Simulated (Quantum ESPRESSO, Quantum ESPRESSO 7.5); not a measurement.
# graphene, 3 layers, AB stacking: a series in the field along the normal

Aim: how the results for graphene, 3 layers, AB stacking change with the field along the normal.

Program: Quantum ESPRESSO 7.5. Level of theory: plane-wave DFT, PBE, GBRV ultrasoft pseudopotentials (geometry by pw.x at PBE-D3(BJ), GBRV ultrasoft). Results are calculated unless marked as measured.

### 1. Set-up

The cell holds 6 atoms: 6 C. Its edges and angles: a = 2.467 Å, b = 2.467 Å, c = 23.400 Å, α = 90.0°, β = 90.0°, γ = 120.0°. It derives from C. Vacuum lies along c.

Set-up: Cell and atoms are relaxed without a field with a D3(BJ) correction and then held. Sawtooth field with dipole correction, 17 Å of vacuum in the starting cell, Fermi-Dirac smearing of 0.002 Ry; bands along a path at each field. The mesh is dense, to resolve K.

Members -0.05, 0.1, -0.1, 0.2, -0.2, 0.3 and -0.3 took the same steps and show in the table alone.

### 2. Variable-cell relaxation of the reference

What the set-up leaves free in this member is relaxed.

ref.relax.in

```
&control
  prefix = 'ref.relax'
  outdir = './out'
  pseudo_dir = './pseudo'
  nstep = 80
  forc_conv_thr = 0.0004
  calculation = 'vc-relax'
  etot_conv_thr = 1e-06
/
&system
  ibrav = 0
  nat = 6
  ntyp = 1
  ecutwfc = 50
  ecutrho = 250
  vdw_corr = 'grimme-d3'
  dftd3_version = 4
  occupations = 'smearing'
  smearing = 'fd'
  degauss = 0.004
/
&electrons
  conv_thr = 1e-09
  mixing_beta = 0.4
  electron_maxstep = 120
  mixing_mode = 'plain'
/
&ions
/
&cell
  cell_dofree = '2Dxy'
  press_conv_thr = 0.3
/
ATOMIC_SPECIES
  C   12.0110  c_pbe_v1.2.uspp.F.UPF
CELL_PARAMETERS angstrom
  2.46700000000000 0.00000000000000 0.00000000000000
  -1.23350000000000 2.13648467113621 0.00000000000000
  0.00000000000000 0.00000000000000 23.40000000000000
ATOMIC_POSITIONS crystal
  C   0.666666666700 0.333333333300 0.363247863248
  C   0.333333333300 0.666666666700 0.363247863248
  C   0.000000000000 0.000000000000 0.500000000000
  C   0.666666666700 0.333333333300 0.500000000000
  C   0.666666666700 0.333333333300 0.636752136752
  C   0.333333333300 0.666666666700 0.636752136752
K_POINTS automatic
  12 12 1 0 0 0
```

Run with:

```
$ OMP_NUM_THREADS=1 mpirun -n 4 pw.x -nk 4 -in ref.relax.in > ref.relax.out
```

The log of the run:

```text
Program PWSCF v.7.5 starts
[citation notice left out]

     Parallel version (MPI & OpenMP), running on       4 processor cores
     Number of MPI processes:                 4
     Threads/MPI process:                     1

     MPI processes distributed on     1 nodes
[...]
Current dimensions of program PWSCF are:
     Max number of different atomic species (ntypx) = 10
     Max number of k-points (npk) =  40000
     Max angular momentum in pseudopotentials (lmaxx) =  4
     Message from routine setup:
     using ibrav=0 with symmetry is DISCOURAGED, use correct ibrav instead

     K-points division:     npool     =       4
     Subspace diagonalization in iterative solution of the eigenvalue problem:
     a serial algorithm will be used

     G-vector sticks info
     --------------------
     sticks:   dense  smooth     PW     G-vecs:    dense   smooth      PW
     Sum         379     301     91                55645    39847    7079

     Using Slab Decomposition

     bravais-lattice index     =            0
     lattice parameter (alat)  =       4.6620  a.u.
     unit-cell volume          =     832.3029 (a.u.)^3
     number of atoms/cell      =            6
     number of atomic types    =            1
     number of electrons       =        24.00
     number of Kohn-Sham states=           16
     kinetic-energy cutoff     =      50.0000  Ry
     charge density cutoff     =     250.0000  Ry
     scf convergence threshold =      1.0E-09
     mixing beta               =       0.4000
     number of iterations used =            8  plain     mixing
     energy convergence thresh.=      1.0E-06
     force convergence thresh. =      4.0E-04
     press convergence thresh. =      3.0E-01
     Exchange-correlation= SLA  PW   PBE  PBE
                           (   1   4   3   4   0   0   0)
     nstep                     =           80

     celldm(1)=   4.661954  celldm(2)=   0.000000  celldm(3)=   0.000000
     celldm(4)=   0.000000  celldm(5)=   0.000000  celldm(6)=   0.000000

     crystal axes: (cart. coord. in units of alat)
               a(1) = (   1.000000   0.000000   0.000000 )
               a(2) = (  -0.500000   0.866025   0.000000 )
               a(3) = (   0.000000   0.000000   9.485205 )

     reciprocal axes: (cart. coord. in units 2 pi/alat)
               b(1) = (  1.000000  0.577350 -0.000000 )
               b(2) = (  0.000000  1.154701  0.000000 )
               b(3) = (  0.000000 -0.000000  0.105427 )

     PseudoPot. # 1 for C  read from file:
     ./pseudo/c_pbe_v1.2.uspp.F.UPF
     Pseudo is Ultrasoft + core correction, Zval =  4.0
     Generated by new atomic code, or converted to UPF format
     Using radial grid of  721 points,  4 beta functions with:
                l(1) =   0
                l(2) =   0
                l(3) =   1
                l(4) =   1
     Q(r) pseudized with  8 coefficients,  rinner =    1.100   1.100   1.100

     atomic species   valence    mass     pseudopotential
     C                 4.00    12.01100     C ( 1.00)

     12 Sym. Ops. (no inversion) found

   Cartesian axes

     site n.     atom                  positions (alat units)
         1        C      tau(   1) = (   0.5000000   0.2886751   3.4454803  )
         2        C      tau(   2) = (  -0.0000000   0.5773503   3.4454803  )
         3        C      tau(   3) = (   0.0000000   0.0000000   4.7426024  )
         4        C      tau(   4) = (   0.5000000   0.2886751   4.7426024  )
         5        C      tau(   5) = (   0.5000000   0.2886751   6.0397244  )
         6        C      tau(   6) = (  -0.0000000   0.5773503   6.0397244  )

     --------------------------------------------
     DFT-D3 Dispersion Correction (3-body terms):
     --------------------------------------------
       Reference C6 values for interpolation:

         atom   Coordination number   C6
         C          0.000            98.23
         C          0.987            86.49
         C          1.998            58.72
         C          2.999            51.56
         C          3.984            36.41

       Values used:

         atom   Coordination number  R0_AB[au]  C6      C8
         C          3.315            2.750     48.27   1396.09
         C          3.314            2.750     48.28   1396.35
         C          3.323            2.750     48.10   1391.22
         C          3.324            2.750     48.08   1390.69
         C          3.315            2.750     48.27   1396.09
         C          3.314            2.750     48.28   1396.35

         Molecular C6 ( Ry / a.u.^6 ) =      1735.74

     number of k points=    19  Fermi-Dirac smearing, width (Ry)=  0.0040
                       cart. coord. in units 2pi/alat
        k(    1) = (   0.0000000   0.0000000   0.0000000), wk =   0.0138889
        k(    2) = (   0.0000000   0.0962250   0.0000000), wk =   0.0833333
        k(    3) = (   0.0000000   0.1924501   0.0000000), wk =   0.0833333
        k(    4) = (   0.0000000   0.2886751   0.0000000), wk =   0.0833333
        k(    5) = (   0.0000000   0.3849002   0.0000000), wk =   0.0833333
        k(    6) = (   0.0000000   0.4811252   0.0000000), wk =   0.0833333
        k(    7) = (   0.0000000  -0.5773503   0.0000000), wk =   0.0416667
        k(    8) = (   0.0833333   0.1443376   0.0000000), wk =   0.0833333
        k(    9) = (   0.0833333   0.2405626   0.0000000), wk =   0.1666667
        k(   10) = (   0.0833333   0.3367877   0.0000000), wk =   0.1666667
[...]
k(   19) = (   0.3333333   0.5773503   0.0000000), wk =   0.0277778

     Dense  grid:    55645 G-vectors     FFT dimensions: (  24,  24, 225)

     Smooth grid:    39847 G-vectors     FFT dimensions: (  24,  24, 200)

     Estimated max dynamical RAM per process >      56.51 MB

     Estimated total dynamical RAM >     185.29 MB

     Initial potential from superposition of free atoms

     starting charge      23.9998, renormalised to      24.0000

     negative rho (up, down):  2.244E-04 0.000E+00
     Starting wfcs are   24 randomized atomic wfcs

     total cpu time spent up to now is        0.7 secs

     per-process dynamical memory:    45.9 Mb

     Self-consistent Calculation

     iteration #  1     ecut=    50.00 Ry     beta= 0.40
     Davidson diagonalization with overlap
     ethr =  1.00E-02,  avg # of iterations =  2.8

     negative rho (up, down):  1.194E-04 0.000E+00

     total cpu time spent up to now is        1.6 secs

     total energy              =     -69.02054260 Ry
     estimated scf accuracy    <       0.54186043 Ry

[...]
0.000000000   0.000000000  23.400000000

ATOMIC_POSITIONS (crystal)
C                0.6666666667        0.3333333333        0.3631649866
C                0.3333333333        0.6666666667        0.3631198188
C                0.0000000000        0.0000000000        0.5000000000
C                0.6666666667        0.3333333333        0.5000000000
C                0.6666666667        0.3333333333        0.6368350134
C                0.3333333333        0.6666666667        0.6368801812

[...]
NEW-OLD atomic charge density approx. for the potential
     New effective cutoffs (rho, wfc):  250.50   50.11

     negative rho (up, down):  1.470E-05 0.000E+00

     total cpu time spent up to now is       15.6 secs

     per-process dynamical memory:    52.2 Mb

     Self-consistent Calculation

     iteration #  1     ecut=    50.00 Ry     beta= 0.40
     Davidson diagonalization with overlap
     ethr =  1.00E-06,  avg # of iterations =  2.0

     Threshold (ethr) on eigenvalues was too large:
     Diagonalizing with lowered threshold

     Davidson diagonalization with overlap
     ethr =  2.54E-08,  avg # of iterations =  2.3

     negative rho (up, down):  1.444E-05 0.000E+00

     total cpu time spent up to now is       17.1 secs

     total energy              =     -68.99491403 Ry
     estimated scf accuracy    <       0.00000718 Ry

[...]
iteration #  7     ecut=    50.00 Ry     beta= 0.40
[...]
negative rho (up, down):  1.498E-05 0.000E+00

[...]
End of self-consistent calculation

[...]
the Fermi energy is     0.5552 ev

!    total energy              =     -68.99491498 Ry
     estimated scf accuracy    <          1.3E-11 Ry
     smearing contrib. (-TS)   =      -0.00030512 Ry
     internal energy E=F+TS    =     -68.99460986 Ry

     The total energy is F=E-TS. E is the sum of the following terms:
     one-electron contribution =   -1062.15987620 Ry
     hartree contribution      =     537.33706524 Ry
     xc contribution           =     -21.82988857 Ry
     ewald contribution        =     477.71653319 Ry
     DFT-D3 Dispersion         =      -0.05844352 Ry

     convergence has been achieved in   7 iterations

     negative rho (up, down):  1.498E-05 0.000E+00

     Forces acting on atoms (cartesian axes, Ry/au):

     atom    1 type  1   force =     0.00000000   -0.00000000   -0.00184084
     atom    2 type  1   force =    -0.00000000    0.00000000   -0.00162159
     atom    3 type  1   force =     0.00000000    0.00000000    0.00000000
     atom    4 type  1   force =    -0.00000000   -0.00000000    0.00000000
     atom    5 type  1   force =     0.00000000   -0.00000000    0.00184084
     atom    6 type  1   force =    -0.00000000   -0.00000000    0.00162159

     Total force =     0.003469     Total SCF correction =     0.000003

     Computing stress (Cartesian axis) and pressure

     negative rho (up, down):  1.498E-05 0.000E+00
          total   stress  (Ry/bohr**3)                   (kbar)     P=        3.29
   0.00000913  -0.00000000   0.00000000            1.34       -0.00        0.00
   0.00000000   0.00000913  -0.00000000            0.00        1.34       -0.00
   0.00000000   0.00000000   0.00004874            0.00        0.00        7.17

     Energy error            =      1.9E-05 Ry
     Gradient error          =      1.8E-03 Ry/Bohr
     Cell gradient error     =      1.3E+00 kbar

     number of scf cycles    =   3
     number of bfgs steps    =   2

     enthalpy           old  =     -68.9948963627 Ry
     enthalpy           new  =     -68.9949149792 Ry

     CASE: enthalpy          _new < enthalpy          _old

     new trust radius        =       0.0036347464 bohr
     new conv_thr            =            4.6E-11 Ry

     new unit-cell volume =    830.25644 a.u.^3 (   123.03131 Ang^3 )
     density =      0.97267 g/cm^3

CELL_PARAMETERS (angstrom)
   2.463965270   0.000000000   0.000000000
  -1.231982635   2.133856517   0.000000000
   0.000000000   0.000000000  23.400000000

ATOMIC_POSITIONS (crystal)
C                0.6666666667        0.3333333333        0.3630950634
C                0.3333333333        0.6666666667        0.3630376211
C                0.0000000000        0.0000000000        0.5000000000
C                0.6666666667        0.3333333333        0.5000000000
C                0.6666666667        0.3333333333        0.6369049366
C                0.3333333333        0.6666666667        0.6369623789

[...]
NEW-OLD atomic charge density approx. for the potential
     New effective cutoffs (rho, wfc):  250.58   50.12

     negative rho (up, down):  1.389E-05 0.000E+00

     total cpu time spent up to now is       21.8 secs

     per-process dynamical memory:    52.2 Mb

[...]
!    total energy              =     -68.99493484 Ry
[...]
Total force =     0.003469     Total SCF correction =     0.000010
[...]
number of bfgs steps    =   3
[...]
new trust radius        =       0.0054521197 bohr
[...]
!    total energy              =     -68.99496530 Ry
[...]
Total force =     0.003489     Total SCF correction =     0.000015
[...]
number of bfgs steps    =   4
[...]
new trust radius        =       0.0081781795 bohr
[...]
!    total energy              =     -68.99501105 Ry
[...]
Total force =     0.003532     Total SCF correction =     0.000002
[...]
number of bfgs steps    =   5
[...]
new trust radius        =       0.0122672693 bohr
[...]
!    total energy              =     -68.99507891 Ry
[...]
Total force =     0.003592     Total SCF correction =     0.000001
[...]
number of bfgs steps    =   6
[...]
new trust radius        =       0.0184009039 bohr
[...]
!    total energy              =     -68.99517697 Ry
[...]
Total force =     0.003670     Total SCF correction =     0.000012
[...]
number of bfgs steps    =   7
[...]
new trust radius        =       0.0276013558 bohr
[...]
!    total energy              =     -68.99531399 Ry
[...]
Total force =     0.003749     Total SCF correction =     0.000006
[...]
number of bfgs steps    =   8
[...]
new trust radius        =       0.0414020337 bohr
[...]
!    total energy              =     -68.99549560 Ry
[...]
Total force =     0.003790     Total SCF correction =     0.000008
[...]
number of bfgs steps    =   9
[...]
new trust radius        =       0.0621030506 bohr
[...]
!    total energy              =     -68.99571575 Ry
[...]
Total force =     0.003696     Total SCF correction =     0.000003
[...]
number of bfgs steps    =  10
[...]
new trust radius        =       0.0931545759 bohr
[...]
Self-consistent Calculation

     iteration #  1     ecut=    50.00 Ry     beta= 0.40
     Davidson diagonalization with overlap
     ethr =  1.00E-06,  avg # of iterations =  8.2

     negative rho (up, down):  1.018E-04 0.000E+00

     total cpu time spent up to now is       80.0 secs

     total energy              =     -68.99471086 Ry
     estimated scf accuracy    <       0.00729337 Ry

[...]
iteration #  5     ecut=    50.00 Ry     beta= 0.40
[...]
negative rho (up, down):  2.616E-05 0.000E+00

[...]
[key lines of the parts left out:]
total energy              =     -68.99591339 Ry
the Fermi energy is     0.5819 ev
convergence has been achieved in  11 iterations
```

Elapsed: 2.3 min, on 4 MPI ranks of Arm Neoverse V1, shared host; peak memory 0.38 GiB.

The steps of the relaxation:

```tsv
step	energy less that of the first step (eV)	largest force (eV/Å)	volume (Å³)
1	0.0000	0.0606	123.33
2	-0.0005	0.0495	123.14
3	-0.0007	0.0473	123.07
4	-0.0010	0.0517	123.03
5	-0.0014	0.0557	123.00
6	-0.0020	0.0596	122.96
7	-0.0030	0.0632	122.92
8	-0.0043	0.0663	122.89
9	-0.0062	0.0681	122.85
10	-0.0086	0.0676	122.82
11	-0.0116	0.0628	122.82
12	-0.0146	0.0498	122.85
13	-0.0160	0.0291	122.95
14	-0.0162	0.0186	123.03
15	-0.0163	0.0084	123.10
16	-0.0164	0.0016	123.15
17	-0.0164	0.0005	123.16
18	-0.0163	0.0005	123.16
```

```tsv
cell as run	before	after	change
a (Å)	2.467	2.465	-0.1 %
b (Å)	2.467	2.465	-0.1 %
```

The atoms that moved most (Å, along periodic axes as changes of fractional coordinates times the final cell, across vacuum about the mean position):

```tsv
atom	dx	dy	dz	length
C2	0.000	0.000	-0.203	0.203
C6	0.000	0.000	0.203	0.203
C1	0.000	0.000	-0.203	0.203
C5	0.000	0.000	0.203	0.203
```

The relaxed structure:

```xyz
6
Lattice="2.4652 0.0000 0.0000 -1.2326 2.1350 0.0000 0.0000 0.0000 23.4000" Properties=species:S:1:pos:R:3
C     1.2326    0.7117    8.2973
C     0.0000    1.4233    8.2967
C     0.0000    0.0000   11.7000
C     1.2326    0.7117   11.7000
C     1.2326    0.7117   15.1027
C     0.0000    1.4233   15.1033
```

 The last row is no step: it is a fresh SCF in the final cell with a new plane-wave basis, +0 meV from the row before.

Read from the output:

```
free energy             : -938.7392 eV
energy at zero smearing : -938.7372 eV
Fermi energy            : 0.5719 eV
```

(Continued in part 2 of 4.)

[Logs are printed without paths, hosts, clocks, repeated set-up lines and the standing remarks that a program may print on its own settings, such as how far it seeks lower states.]

[Hosts, paths, dates, database ids (printed as entryN), source tags and the programs' standing remarks are cut or masked in the printed files.]

[Maps of the electrostatic potential energy from the unnamed code leave out the sawtooth potential of an applied field or a dipole correction, so their vacuum need not be flat; planar profiles and work functions include it.]
